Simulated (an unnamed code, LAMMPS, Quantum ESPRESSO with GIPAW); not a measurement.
# What 29Si, 17O and 73Ge NMR sees in a model amorphous germanium-doped silica

The model is an amorphous germanium-doped silica of 48 atoms, Ge3Si13O32, relaxed by DFT.

```xyz
48
Lattice="8.1380 0.0929 -0.0470 0.0929 8.9797 -0.0974 -0.0470 -0.0974 8.7915" Properties=species:S:1:pos:R:3 pbc="T T T"
Ge    1.6187    4.4961    0.8788
Ge    5.1565    7.2726    3.1284
Ge    2.0817    1.8720    7.7464
Si    2.0176    6.5876    5.9221
Si    2.3041    8.3874    3.2416
Si    4.3354    2.4468    5.7563
Si    6.1396    3.9238    7.7418
Si    0.8928    2.2798    3.1477
Si    5.2975    4.2945    3.5661
Si    3.9582    6.0535    8.2805
Si    0.1564    8.4821    7.4988
Si    5.7367    8.8776    5.7455
Si    8.0436    7.2315    1.4132
Si    4.4615    0.2184   -0.0265
Si    6.3765    2.2794    1.4458
Si    7.9700    4.3934    5.1697
O     0.9980    5.4345    5.3655
O     4.9811    2.9295    7.1738
O     7.2710    8.6511    6.1970
O     1.8124    0.9816    3.4947
O     5.2986    1.3003    5.0540
O     3.0526    5.4767    0.6320
O     7.7302    8.0676    0.0399
O     7.7152    1.8462    2.2733
O     1.5930    3.5082    8.1486
O     3.0642    1.0302    8.9506
O     6.8447    3.2526    0.2221
O     4.5783    5.6254    2.9636
O     6.7584    4.7928    4.1362
O     5.4182    5.3139    8.1867
O     1.7240    3.3978    2.2637
O     5.6098    0.9475    0.8845
O     5.3851    7.5819    4.8455
O     4.3266    7.6101    0.1677
O     3.3297    6.0187    6.7443
O     0.4819    2.9395    4.5914
O     0.5525    1.0337    7.7845
O     4.3128    3.7034    4.7266
O     0.2115    5.5568    1.0934
O     2.8233    1.9376    6.1360
O     3.8448    8.3673    2.6592
O     7.2971    4.1712    6.6330
O     1.3607    7.4926    7.0938
O     5.4052    3.1461    2.4217
O     4.8453    9.0326    7.0815
O     2.3515    7.5628    4.6576
O     1.2296    7.7021    2.2290
O     6.7235    7.4290    2.3502
```

Atoms are numbered through the whole cell, in this order.

```csv
atom,surroundings,further,mean bond (Å),bridge angle (°)
Ge1,Ge[4],"next 1 Ge, 3 Si",1.766,140
Ge2,Ge[4],next 4 Si,1.760,138
Ge3,Ge[4],"next 1 Ge, 3 Si",1.760,131
Si4,Q4,next 4 Si,1.634,154
Si5,Q4,"next 1 Ge, 3 Si",1.636,153
Si6,Q4,"next 1 Ge, 3 Si",1.637,131
Si7,Q4,next 4 Si,1.626,145
Si8,Q4,"next 1 Ge, 3 Si",1.640,146
Si9,Q4,"next 1 Ge, 3 Si",1.633,138
Si10,Q4,"next 1 Ge, 3 Si",1.644,143
Si11,Q4,"next 1 Ge, 3 Si",1.619,143
Si12,Q4,"next 1 Ge, 3 Si",1.623,140
Si13,Q4,"next 2 Ge, 2 Si",1.638,154
Si14,Q4,"next 1 Ge, 3 Si",1.632,146
Si15,Q4,next 4 Si,1.632,146
Si16,Q4,next 4 Si,1.633,152
O17,bridging Si-O-Si,-,1.635,165
O18,bridging Si-O-Si,-,1.630,140
O19,bridging Si-O-Si,-,1.618,145
O20,bridging Si-O-Si,-,1.630,153
O21,bridging Si-O-Si,-,1.650,121
O22,bridging Ge-O-Si,-,1.694,144
O23,bridging Si-O-Si,-,1.632,146
O24,bridging Si-O-Si,-,1.637,146
O25,bridging Ge-O-Ge,-,1.759,132
O26,bridging Ge-O-Si,-,1.703,130
O27,bridging Si-O-Si,-,1.629,139
O28,bridging Ge-O-Si,-,1.691,126
O29,bridging Si-O-Si,-,1.644,143
O30,bridging Si-O-Si,-,1.634,143
O31,bridging Ge-O-Si,-,1.710,144
O32,bridging Si-O-Si,-,1.637,152
O33,bridging Ge-O-Si,-,1.688,135
O34,bridging Si-O-Si,-,1.636,145
O35,bridging Si-O-Si,-,1.655,139
O36,bridging Si-O-Si,-,1.636,141
O37,bridging Ge-O-Si,-,1.681,136
O38,bridging Si-O-Si,-,1.629,136
O39,bridging Ge-O-Si,-,1.714,138
O40,bridging Ge-O-Si,-,1.707,127
O41,bridging Ge-O-Si,-,1.709,127
O42,bridging Si-O-Si,-,1.624,159
O43,bridging Si-O-Si,-,1.615,146
O44,bridging Si-O-Si,-,1.626,147
O45,bridging Si-O-Si,-,1.618,158
O46,bridging Si-O-Si,-,1.635,165
O47,bridging Si-O-Si,-,1.630,167
O48,bridging Ge-O-Si,-,1.694,165
```

Q: Estimate the NMR parameters of these atoms (PBE; GIPAW shieldings, PAW field gradients).

To turn shieldings into shifts, lines fitted to measured solids are used. 29Si: δ = (307.6 − σ) / 1.246, zero at TMS, fitted to 11 measured sites in Al2Si2O5(OH)4, Al2SiO5, BaSiO3, Li2Si2O5, LiAlSi2O6, Mg3Si4O10(OH)2, Na2Si2O5, SiO2 and SrLi2SiO4 and others, with a scatter of 1.4 ppm (standard error over the points kept); 17O: δ = (263.5 − σ) / 1.182, zero at liquid water, fitted to 7 measured sites in Al2O3, Li2SO4·H2O, MgO, Na2Si2O5 and SiO2, with a scatter of 5.0 ppm (standard error over the points kept). Those crystals were relaxed in atoms and cell by the unnamed code on the PAW set used for this model (soft_1). The σ that goes into the lines is σ_iso plus the shape term of a spherical sample, 7.9 ppm here. The silicon line rests on four-coordinate oxides alone. Of the shifts, some of 29Si (fitted from -108.5 to -68 ppm) lie beyond the fitted range, where the error can exceed the scatter.

σ_iso holds no macroscopic shape term. C_Q is for 17O and 73Ge.

```csv
atom,σ_iso (ppm),span (ppm),δ_iso (ppm),C_Q (MHz),η_Q
Ge1,1400,65,-,-30.0,0.29
Ge2,1400,66,-,-19.06,0.80
Ge3,1370,56,-,-17.64,0.09
Si4,442.2,26.9,-114.3,-,-
Si5,440.2,24.0,-112.7,-,-
Si6,416.5,38.2,-93.8,-,-
Si7,434.3,32.1,-108.0,-,-
Si8,433.7,27.3,-107.5,-,-
Si9,424.1,32.3,-99.8,-,-
Si10,429.5,14.6,-104.2,-,-
Si11,428.9,22.7,-103.7,-,-
Si12,424.9,48.2,-100.4,-,-
Si13,442.2,21.1,-114.3,-,-
Si14,435.1,44.0,-108.6,-,-
Si15,435.2,15.7,-108.8,-,-
Si16,439.7,19.1,-112.4,-,-
O17,220.2,-,30.0,-7.24,0.05
O18,186.8,-,58.2,-5.54,0.35
O19,204.8,-,43.0,-5.95,0.28
O20,208.9,-,39.5,-6.94,0.03
O21,188.0,-,57.2,-5.36,0.30
O22,175.0,-,68.2,-8.09,0.17
O23,202.7,-,44.8,-6.63,0.21
O24,205.6,-,42.3,-6.44,0.19
O25,161.1,-,80.0,-8.55,0.66
O26,183.5,-,61.0,-7.26,0.42
O27,194.7,-,51.6,-6.10,0.34
O28,184.2,-,60.4,-7.07,0.39
O29,191.2,-,54.5,-6.33,0.27
O30,203.2,-,44.3,-6.33,0.16
O31,190.1,-,55.5,-8.30,0.23
O32,209.5,-,39.0,-7.17,0.13
O33,187.5,-,57.7,-7.16,0.51
O34,185.7,-,59.1,-6.79,0.30
O35,195.7,-,50.7,-6.92,0.02
O36,198.6,-,48.2,-6.44,0.24
O37,193.9,-,52.2,-7.15,0.38
O38,198.0,-,48.7,-5.85,0.33
O39,186.5,-,58.5,-8.25,0.19
O40,183.0,-,61.5,-7.74,0.36
O41,167.6,-,74.5,-7.82,0.46
O42,207.0,-,41.1,-6.88,0.06
O43,196.7,-,49.8,-5.64,0.16
O44,202.7,-,44.8,-6.34,0.21
O45,184.5,-,60.2,-6.30,0.19
O46,207.1,-,41.0,-7.14,0.08
O47,207.6,-,40.6,-7.02,0.11
O48,203.7,-,43.9,-9.03,0.10
```

Over the 13 sites of class Q4, δ_iso falls with the mean bridging angle, by 0.92 ppm for each degree (correlation -0.99). The shares of structural units belong to this one small cell, cooled at 20 K/ps, and are not those of a real glass. In tests on four oxide crystals this set-up gave field gradients 4 to 9 % above those of a second PAW code at oxygen, and 6 % below at Al in corundum. The response used a single k-point, (¼, ¼, ¼). In tests on three oxide cells of about 25 atoms that left errors of 1 to 3.5 ppm on Si and Al, under 1 ppm on B, Li and H and 5 to 12 ppm on O (r.m.s., against a shifted 2×2×2 mesh); other nuclei were not tested. Spans missed by up to 10 ppm on Si and Al and by tens of ppm on O, so none are given for anions.

Wall times in the study that this comes from, which may hold more runs than are used here (PBE, Si13Ge3O32, 48 atoms), on shared hosts:

| program | run | k-mesh | cutoff | hardware | wall time |
| --- | --- | --- | --- | --- | --- |
| unnamed code | SCF and fields at the nuclei | 2×2×2 | 420 eV | 6 threads of Intel Xeon at 2.30GHz | 23 s |

Each time is that of one step. Some steps read the files of earlier runs, which need not all be listed here.

[Logs are printed without paths, hosts, clocks, repeated set-up lines and the standing remarks that a program may print on its own settings, such as how far it seeks lower states.]

[Hosts, paths, dates, database ids (printed as entryN), source tags and the programs' standing remarks are cut or masked in the printed files.]

[Where a shifted k mesh is named, it is that of the shielding runs; field gradients and relaxations by the unnamed code can have run on the unshifted mesh.]

[This study's Quantum ESPRESSO runs used a patched development version (8.0dev).]
